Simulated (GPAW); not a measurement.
# Bi2Se3 quintuple layer monolayer: work function by functional and basis

Wanted: work functions and dipole of Bi2Se3 quintuple layer monolayer, with the cost of each level. Where a layer proves gapped, the work function hangs on where the smearing puts the Fermi level, and the band edges take its place.

Main program and level: GPAW 26.7.0; GPAW, PAW setups; layer in a repeated cell with vacuum, relaxation of atoms and in-plane cell, in the first sound run; inputs show where later runs differ.

**1. Starting point**

The cell holds 5 atoms: 3 Se and 2 Bi. Cell: a = 4.190 Å, b = 4.190 Å, c = 23.200 Å, α = 90.0°, β = 90.0°, γ = 120.0°. Vacuum lies along c.

**2. Relaxing the atoms**

Forces are removed first; all later runs use this geometry.

run.py

```python
import json
import numpy as np
from ase import Atoms
from ase.filters import FrechetCellFilter
from ase.optimize import BFGS
from gpaw import GPAW, PW

slab = Atoms(
    ['Se', 'Bi', 'Se', 'Bi', 'Se'],
    positions=[
        [-0.00000, 2.41910, 8.00000],
        [2.09500, 1.20955, 9.65000],
        [0.00000, 0.00000, 11.60000],
        [-0.00000, 2.41910, 13.55000],
        [2.09500, 1.20955, 15.20000]],
    cell=[[4.19, 0.0, 0.0], [-2.095, 3.62865, 0.0], [0.0, 0.0, 23.2]],
    pbc=[True, True, True])

slab.calc = GPAW(mode=PW(600), xc='PBE', kpts={'size': (9, 9, 1), 'gamma': True},
                 occupations={'name': 'fermi-dirac', 'width': 0.05}, nbands='160%',
                 convergence={'density': 1e-05}, maxiter=200,
                 symmetry={'tolerance': 1e-3}, txt='slab.txt')
result = {}
# The in-plane cell is free; stress needs a cell that repeats along all three vectors
path = []
opt = BFGS(FrechetCellFilter(slab, mask=[1, 1, 0, 0, 0, 1]), maxstep=0.2)
opt.attach(lambda: path.append((slab.get_potential_energy(), slab.positions.tolist(), slab.get_forces().tolist())))
result['relaxed'] = bool(opt.run(fmax=0.02, steps=45))
result['path'] = path
result['cell'] = slab.cell.tolist()
print('in-plane lattice', slab.cell.cellpar().round(4)[[0, 1, 5]])
energy = slab.get_potential_energy()
fermi = slab.calc.get_fermi_level()
v = slab.calc.get_electrostatic_potential().mean((0, 1)) - fermi
n = slab.calc.get_pseudo_density().mean((0, 1))
L = slab.cell[2, 2]
z = np.arange(len(v)) * L / len(v)
low, high = slab.positions[:, 2].min(), slab.positions[:, 2].max()
below, above = np.interp([low - 5.8, high + 5.8], z, v)
slopes = [np.interp(x, z, np.gradient(v, z)) for x in (low - 5.8, high + 5.8)]
eps = np.array([[slab.calc.get_eigenvalues(k, s) for k in range(len(slab.calc.get_ibz_k_points()))]
                for s in range(slab.calc.get_number_of_spins())]) - fermi
top, bottom = eps[eps < 0].max(), eps[eps > 0].min()
dipole = slab.get_dipole_moment()[2]
print(f'energy {energy:.4f} eV, Fermi level {fermi:.4f} eV, dipole {dipole:.5f} e A')
print(f'potential 5.8 A off the faces, from the Fermi level: lower {below:.4f} eV, upper {above:.4f} eV')
print(f'slope of the potential there: lower {slopes[0]:.5f}, upper {slopes[1]:.5f} eV/A')
print(f'nearest levels on the mesh: {top:.4f} and {bottom:.4f} eV')
print('magnetic moment', round(slab.get_magnetic_moment(), 3))
result.update(energy=energy, fermi=fermi, dipole=dipole, below=below, above=above, slopes=slopes, edges=[top, bottom],
              z=z.tolist(), v=v.tolist(), n=n.tolist(), positions=slab.positions.tolist(),
              forces=slab.get_forces(apply_constraint=False).tolist(), moments=slab.get_magnetic_moments().tolist())
json.dump(result, open('result.json', 'w'))
```

Command:

```sh
$ OMP_NUM_THREADS=1 OPENBLAS_NUM_THREADS=1 python run.py
```

The program printed:

```text
Step          Energy          fmax
BFGS:    0      -21.694929        0.558476
BFGS:    1      -21.711628        0.459832
BFGS:    2      -21.741425        0.097375
BFGS:    3      -21.741752        0.074229
BFGS:    4      -21.742804        0.078968
BFGS:    5      -21.743807        0.077797
BFGS:    6      -21.744448        0.048395
BFGS:    7      -21.744653        0.045131
BFGS:    8      -21.744781        0.049428
BFGS:    9      -21.745033        0.050682
BFGS:   10      -21.745414        0.041413
BFGS:   11      -21.745899        0.035721
BFGS:   12      -21.746074        0.015414
in-plane lattice [  4.1826   4.1826 120.    ]
energy -21.7461 eV, Fermi level -0.9426 eV, dipole 0.00019 e A
potential 5.8 A off the faces, from the Fermi level: lower 5.4857 eV, upper 5.4857 eV
slope of the potential there: lower 0.00001, upper -0.00001 eV/A
nearest levels on the mesh: -0.4965 and 0.3563 eV
magnetic moment 0.0
```

Wall time 7.4 min (1 thread of AMD EPYC 9B45 (Zen 5), shared host); peak memory 0.59 GiB.

Numbers from this step:

```
dipole along the normal                    : 1.93e-4 e·Å
levels nearest the Fermi level on the mesh : -0.4965, 0.3563 eV from the Fermi level
```

The electrostatic potential energy of an electron (without an applied field's), less the Fermi level, planar mean oscillates, so the rows of the table below give means over windows of 1.98 Å about each position, cut where the curve ends. Its maxima inside the range that stand out by 2 % of the span (Å: eV): 8.8: -3.99, 10.7: -0.393, 12.5: -0.393, 14.4: -3.99. Its minima: 8.1: -11.4, 9.6: -14.4, 11.6: -11.0, 13.6: -14.4, 15.1: -11.4.

The electrostatic potential energy of an electron (without an applied field's), less the Fermi level, planar mean by z; means over each step:

```tsv
z (Å)	electrostatic potential energy of an electron (without an applied field's), less the Fermi level, planar mean (eV)
0.99	5.49
2.97	5.49
4.95	5.47
6.93	2.29
8.91	-9.14
10.89	-5.41
12.87	-6.49
14.85	-6.34
16.83	4.79
18.81	5.48
20.79	5.49
22.77	5.49
```

The pseudo valence density, planar mean oscillates, so the rows of the table below give means over windows of 1 Å about each position, cut where the curve ends. Its maxima inside the range that stand out by 2 % of the span (Å: e/Å³): 7.7: 0.248, 9.6: 0.974, 11.2: 0.276, 12.0: 0.276, 13.6: 0.974, 15.5: 0.248. Its minima: 8.1: 0.147, 10.7: 0.203, 11.7: 0.163, 12.5: 0.203, 15.1: 0.147.

The pseudo valence density, planar mean by z; means over each step:

```tsv
z (Å)	pseudo valence density, planar mean (e/Å³)
4	1.5e-5
5	2.6e-4
6	0.00517
7	0.0848
8	0.220
9	0.446
10	0.580
11	0.231
12	0.223
13	0.441
14	0.565
15	0.237
16	0.126
17	0.00921
18	4.9e-4
19	2.7e-5
```

The relaxation lowered the energy of the cell by 0.0511 eV (energies extrapolated to zero smearing; the optimiser's log prints free energies). The largest force left on a free atom is 0.015 eV/Å.

**3. Plane waves, PBE**

With the geometry fixed, the planar mean of the potential gives the vacuum level on each side.

This step: GPAW, PAW setups; slab in vacuum (GPAW 26.7.0).

The cell differs from the one that the last finished run ended in (c 23.200 → 23.031 Å).

Changes to run.py since step 2:

```diff
@@ -3,4 +3,2 @@
 from ase import Atoms
-from ase.filters import FrechetCellFilter
-from ase.optimize import BFGS
 from gpaw import GPAW, PW
@@ -10,23 +8,16 @@
     positions=[
-        [-0.00000, 2.41910, 8.00000],
-        [2.09500, 1.20955, 9.65000],
-        [0.00000, 0.00000, 11.60000],
-        [-0.00000, 2.41910, 13.55000],
-        [2.09500, 1.20955, 15.20000]],
-    cell=[[4.19, 0.0, 0.0], [-2.095, 3.62865, 0.0], [0.0, 0.0, 23.2]],
-    pbc=[True, True, True])
+        [0.00000, 2.41480, 8.00000],
+        [2.09128, 1.20740, 9.56124],
+        [0.00000, -0.00000, 11.51539],
+        [0.00000, 2.41480, 13.46953],
+        [2.09128, 1.20740, 15.03077]],
+    cell=[[4.18256, -0.0, 0.0], [-2.09128, 3.62221, 0.0], [0.0, 0.0, 23.0308]],
+    pbc=[True, True, False])
 
-slab.calc = GPAW(mode=PW(600), xc='PBE', kpts={'size': (9, 9, 1), 'gamma': True},
+slab.calc = GPAW(mode=PW(400), xc='PBE', kpts={'size': (9, 9, 1), 'gamma': True},
                  occupations={'name': 'fermi-dirac', 'width': 0.05}, nbands='160%',
                  convergence={'density': 1e-05}, maxiter=200,
+                 poissonsolver={'dipolelayer': 'xy'},
                  symmetry={'tolerance': 1e-3}, txt='slab.txt')
 result = {}
-# The in-plane cell is free; stress needs a cell that repeats along all three vectors
-path = []
-opt = BFGS(FrechetCellFilter(slab, mask=[1, 1, 0, 0, 0, 1]), maxstep=0.2)
-opt.attach(lambda: path.append((slab.get_potential_energy(), slab.positions.tolist(), slab.get_forces().tolist())))
-result['relaxed'] = bool(opt.run(fmax=0.02, steps=45))
-result['path'] = path
-result['cell'] = slab.cell.tolist()
-print('in-plane lattice', slab.cell.cellpar().round(4)[[0, 1, 5]])
 energy = slab.get_potential_energy()
```

The program printed:

```text
energy -21.6304 eV, Fermi level -0.9093 eV, dipole -0.00040 e A
potential 5.8 A off the faces, from the Fermi level: lower 5.4835 eV, upper 5.4898 eV
slope of the potential there: lower -0.00000, upper 0.00000 eV/A
nearest levels on the mesh: -0.4979 and 0.3577 eV
magnetic moment 0.0
```

Wall time 19 s (1 thread); peak memory 0.26 GiB.

Numbers from this step:

```yaml
dipole_along_the_normal: -4.04e-4 e·Å
levels_nearest_the_fermi_level_on_the_mesh: -0.4979, 0.3577 eV from the Fermi level
upper_work_function: 5.490 eV
lower_work_function: 5.483 eV
upper_ionisation_energy: 5.988 eV
```

Table of electrostatic potential energy of an electron (without an applied field's), less the Fermi level, planar mean by z:

z (Å), electrostatic potential energy of an electron (without an applied field's), less the Fermi level, planar mean (eV) and a bar from the least value:
```
      0.0        5.5 ##############################
      0.5        5.5 ##############################
      1.0        5.5 ##############################
      1.5        5.5 ##############################
      2.0        5.5 ##############################
      2.5        5.5 ##############################
      3.0        5.5 ##############################
      3.5        5.5 ##############################
      4.0        5.5 ##############################
      4.5        5.5 ##############################
      5.0        5.5 ##############################
      5.5        5.5 ##############################
      6.0        5.4 ##############################
      6.5        5.1 #############################
      7.0        3.7 ###########################
      7.5       -1.9 ###################
      8.0      -11.4 ####
      8.5       -5.1 ##############
      9.0       -6.5 ############
      9.5      -14.3 
     10.0       -8.0 ##########
     10.5       -0.9 ####################
     11.0       -2.8 #################
     11.5      -10.9 #####
     12.0       -3.3 #################
     12.5       -0.7 #####################
     13.0       -7.4 ###########
     13.5      -14.3 
     14.0       -7.0 ###########
     14.5       -4.7 ###############
     15.0      -11.3 #####
     15.5       -2.5 ##################
     16.0        3.5 ###########################
     16.5        5.0 #############################
     17.0        5.4 ##############################
     17.5        5.5 ##############################
     18.0        5.5 ##############################
     18.5        5.5 ##############################
     19.0        5.5 ##############################
     19.5        5.5 ##############################
     20.0        5.5 ##############################
     20.5        5.5 ##############################
     21.0        5.5 ##############################
     21.5        5.5 ##############################
     22.0        5.5 ##############################
     22.5        5.5 ##############################
```

The pseudo valence density, planar mean oscillates, so the rows of the table below give means over windows of 1 Å about each position, cut where the curve ends. Its maxima inside the range that stand out by 2 % of the span (Å: e/Å³): 7.7: 0.245, 9.6: 0.968, 11.1: 0.276, 11.9: 0.276, 13.4: 0.968, 15.4: 0.245. Its minima: 7.9: 0.165, 10.7: 0.207, 11.5: 0.147, 12.4: 0.207, 15.1: 0.165.

The pseudo valence density, planar mean by z; means over each step:

z (Å), pseudo valence density, planar mean (e/Å³) and a bar:
```
        4      0.000 
        5      0.000 
        6      0.007 
        7      0.101 ######
        8      0.228 #############
        9      0.497 #############################
       10      0.520 ##############################
       11      0.227 #############
       12      0.226 #############
       13      0.499 #############################
       14      0.516 ##############################
       15      0.230 #############
       16      0.108 ######
       17      0.008 
       18      0.000 
       19      0.000
```

The layer is gapped, so the Fermi level lies somewhere inside the gap, set by smearing and numerics, and these work functions are no property of the material; the band edges below the vacuum level are. The potential is flat to 2.9e-6 eV/Å where it is read, so the vacuum is wide enough.

**4. Self-consistent run: xc = "vdW-DF2"**

The same geometry under vdW-DF2, to see how far the functional moves the levels against the vacuum (the van der Waals functionals take revPBE setups).

Changes to run.py since step 3:

```diff
@@ -16,3 +16,3 @@
 
-slab.calc = GPAW(mode=PW(400), xc='PBE', kpts={'size': (9, 9, 1), 'gamma': True},
+slab.calc = GPAW(mode=PW(400), xc='vdW-DF2', kpts={'size': (9, 9, 1), 'gamma': True},
                  occupations={'name': 'fermi-dirac', 'width': 0.05}, nbands='160%',
```

The program printed:

```text
energy -560.5576 eV, Fermi level -1.0540 eV, dipole -0.00040 e A
potential 5.8 A off the faces, from the Fermi level: lower 5.8102 eV, upper 5.8165 eV
slope of the potential there: lower -0.00006, upper 0.00006 eV/A
nearest levels on the mesh: -0.5170 and 0.3726 eV
magnetic moment 0.0
```

Wall time 26 s (1 thread); peak memory 0.48 GiB.

This step gave:

```
dipole along the normal                    : -4.03e-4 e·Å
levels nearest the Fermi level on the mesh : -0.5170, 0.3726 eV from the Fermi level
upper work function                        : 5.816 eV
lower work function                        : 5.810 eV
upper ionisation energy                    : 6.333 eV
```

The electrostatic potential energy of an electron (without an applied field's), less the Fermi level, planar mean oscillates, so the rows of the table below give means over windows of 2.03 Å about each position, cut where the curve ends. Its maxima inside the range that stand out by 2 % of the span (Å: eV): 8.6: -4.21, 10.7: -0.575, 12.4: -0.574, 14.4: -4.20. Its minima: 8.0: -11.4, 9.6: -14.6, 11.5: -11.1, 13.4: -14.6, 15.0: -11.4.

The electrostatic potential energy of an electron (without an applied field's), less the Fermi level, planar mean by z; means over each step:

```tsv
z (Å)	electrostatic potential energy of an electron (without an applied field's), less the Fermi level, planar mean (eV)
1.01	5.81
3.04	5.81
5.08	5.78
7.11	0.239
9.14	-8.98
11.17	-4.76
13.20	-7.42
15.23	-3.79
17.26	5.62
19.29	5.82
21.32	5.82
```

The pseudo valence density, planar mean by z:

```tsv
z (Å)	pseudo valence density, planar mean (e/Å³)
0.00	2.0e-6
0.64	-1.8e-6
1.28	2.1e-6
1.92	-1.6e-6
2.56	3.2e-6
2.99	4.7e-6
3.63	7.0e-6
4.26	4.4e-5
4.90	2.3e-4
5.54	0.00143
6.18	0.00864
6.82	0.0521
7.46	0.224
8.10	0.179
8.53	0.319
9.17	0.535
9.81	0.720
10.45	0.209
11.09	0.277
11.73	0.226
12.37	0.207
13.01	0.410
13.65	0.845
14.29	0.315
14.71	0.292
15.35	0.245
15.99	0.0919
16.63	0.0158
17.27	0.00259
17.91	4.3e-4
18.55	7.0e-5
19.19	1.7e-5
19.83	1.7e-6
20.26	0
20.90	2.6e-6
21.54	-1.7e-6
22.18	2.0e-6
22.82	-1.8e-6
```

Force by atom:

```tsv
atom	x (eV/Å)	y (eV/Å)	z (eV/Å)	size
Se1	0.000	0.000	-0.653	0.653
Bi2	0.000	0.000	0.043	0.043
Se3	0.000	0.000	0.000	0.000
Bi4	0.000	0.000	-0.043	0.043
Se5	0.000	0.000	0.653	0.653
```

The highest filled level lies 0.517 eV under the Fermi level, so the ionisation energy from the upper face is 5.816 + 0.517 = 6.333 eV, against 5.988 eV in the base run.

**5. Self-consistent run: xc = "revPBE"**

The same geometry under revPBE, to see how far the functional moves the levels against the vacuum.

Changes to run.py since step 4:

```diff
@@ -16,3 +16,3 @@
 
-slab.calc = GPAW(mode=PW(400), xc='vdW-DF2', kpts={'size': (9, 9, 1), 'gamma': True},
+slab.calc = GPAW(mode=PW(400), xc='revPBE', kpts={'size': (9, 9, 1), 'gamma': True},
                  occupations={'name': 'fermi-dirac', 'width': 0.05}, nbands='160%',
```

The program printed:

```text
energy -20.2269 eV, Fermi level -0.8007 eV, dipole -0.00040 e A
potential 5.8 A off the faces, from the Fermi level: lower 5.3719 eV, upper 5.3782 eV
slope of the potential there: lower -0.00000, upper 0.00000 eV/A
nearest levels on the mesh: -0.5263 and 0.3864 eV
magnetic moment 0.0
```

Elapsed: 19 s, on 1 thread; peak memory 0.26 GiB.

Numbers from this step:

```yaml
dipole_along_the_normal: -4.05e-4 e·Å
levels_nearest_the_fermi_level_on_the_mesh: -0.5263, 0.3864 eV from the Fermi level
upper_work_function: 5.378 eV
lower_work_function: 5.372 eV
upper_ionisation_energy: 5.905 eV
```

The electrostatic potential energy of an electron (without an applied field's), less the Fermi level, planar mean oscillates, so the rows of the table below give means over windows of 1.92 Å about each position, cut where the curve ends. Its maxima inside the range that stand out by 2 % of the span (Å: eV): 8.7: -4.18, 10.7: -0.504, 12.4: -0.503, 14.3: -4.17. Its minima: 8.0: -11.5, 9.6: -14.5, 11.5: -11.1, 13.4: -14.5, 15.0: -11.5.

Electrostatic potential energy of an electron (without an applied field's), less the Fermi level, planar mean against z; means over each step:

```tsv
z (Å)	electrostatic potential energy of an electron (without an applied field's), less the Fermi level, planar mean (eV)
0.96	5.37
2.88	5.37
4.80	5.36
6.72	3.14
8.64	-8.66
10.56	-5.82
12.48	-5.84
14.40	-8.62
16.32	3.20
18.24	5.37
20.16	5.38
22.08	5.38
```

The highest filled level lies 0.526 eV under the Fermi level, so the ionisation energy from the upper face is 5.378 + 0.526 = 5.905 eV, against 5.988 eV in the base run.

**6. Self-consistent run: xc = "RPBE"**

The same geometry under RPBE, to see how far the functional moves the levels against the vacuum.

Changes to run.py since step 5:

```diff
@@ -16,3 +16,3 @@
 
-slab.calc = GPAW(mode=PW(400), xc='revPBE', kpts={'size': (9, 9, 1), 'gamma': True},
+slab.calc = GPAW(mode=PW(400), xc='RPBE', kpts={'size': (9, 9, 1), 'gamma': True},
                  occupations={'name': 'fermi-dirac', 'width': 0.05}, nbands='160%',
```

The program printed:

```text
energy -20.0314 eV, Fermi level -0.7821 eV, dipole -0.00040 e A
potential 5.8 A off the faces, from the Fermi level: lower 5.3678 eV, upper 5.3741 eV
slope of the potential there: lower -0.00000, upper 0.00000 eV/A
nearest levels on the mesh: -0.5360 and 0.3961 eV
magnetic moment 0.0
```

Wall time 19 s (1 thread); peak memory 0.26 GiB.

This step gave:

```
levels nearest the Fermi level on the mesh : -0.5360, 0.3961 eV from the Fermi level
upper work function                        : 5.374 eV
lower work function                        : 5.368 eV
upper ionisation energy                    : 5.910 eV
```

The electrostatic potential energy of an electron (without an applied field's), less the Fermi level, planar mean oscillates, so the rows of the table below give means over windows of 1.92 Å about each position, cut where the curve ends. Its maxima inside the range that stand out by 2 % of the span (Å: eV): 8.7: -4.21, 10.7: -0.546, 12.4: -0.545, 14.3: -4.21. Its minima: 8.0: -11.5, 9.6: -14.5, 11.5: -11.2, 13.4: -14.5, 15.0: -11.5.

Table of electrostatic potential energy of an electron (without an applied field's), less the Fermi level, planar mean by z; means over each step:

```tsv
z (Å)	electrostatic potential energy of an electron (without an applied field's), less the Fermi level, planar mean (eV)
0.96	5.37
2.88	5.37
4.80	5.36
6.72	3.12
8.64	-8.70
10.56	-5.86
12.48	-5.88
14.40	-8.66
16.32	3.18
18.24	5.37
20.16	5.37
22.08	5.37
```

The highest filled level lies 0.536 eV under the Fermi level, so the ionisation energy from the upper face is 5.374 + 0.536 = 5.910 eV, against 5.988 eV in the base run.

**7. Self-consistent run: xc = "LDA"**

The same geometry under LDA, to see how far the functional moves the levels against the vacuum.

Changes to run.py since step 6:

```diff
@@ -16,3 +16,3 @@
 
-slab.calc = GPAW(mode=PW(400), xc='RPBE', kpts={'size': (9, 9, 1), 'gamma': True},
+slab.calc = GPAW(mode=PW(400), xc='LDA', kpts={'size': (9, 9, 1), 'gamma': True},
                  occupations={'name': 'fermi-dirac', 'width': 0.05}, nbands='160%',
```

The program printed:

```text
energy -24.6106 eV, Fermi level -1.2325 eV, dipole -0.00040 e A
potential 5.8 A off the faces, from the Fermi level: lower 5.7688 eV, upper 5.7751 eV
slope of the potential there: lower -0.00000, upper 0.00000 eV/A
nearest levels on the mesh: -0.4366 and 0.2951 eV
magnetic moment 0.0
```

Elapsed: 20 s, on 1 thread; peak memory 0.26 GiB.

Numbers from this step:

```yaml
dipole_along_the_normal: -4.00e-4 e·Å
levels_nearest_the_fermi_level_on_the_mesh: -0.4366, 0.2951 eV from the Fermi level
upper_work_function: 5.775 eV
lower_work_function: 5.769 eV
upper_ionisation_energy: 6.212 eV
```

The highest filled level lies 0.437 eV under the Fermi level, so the ionisation energy from the upper face is 5.775 + 0.437 = 6.212 eV, against 5.988 eV in the base run.

(Continued in part 2 of 2.)

[Logs are printed without paths, hosts, clocks, repeated set-up lines and the standing remarks that a program may print on its own settings, such as how far it seeks lower states.]

[Hosts, paths, dates, database ids (printed as entryN), source tags and the programs' standing remarks are cut or masked in the printed files.]
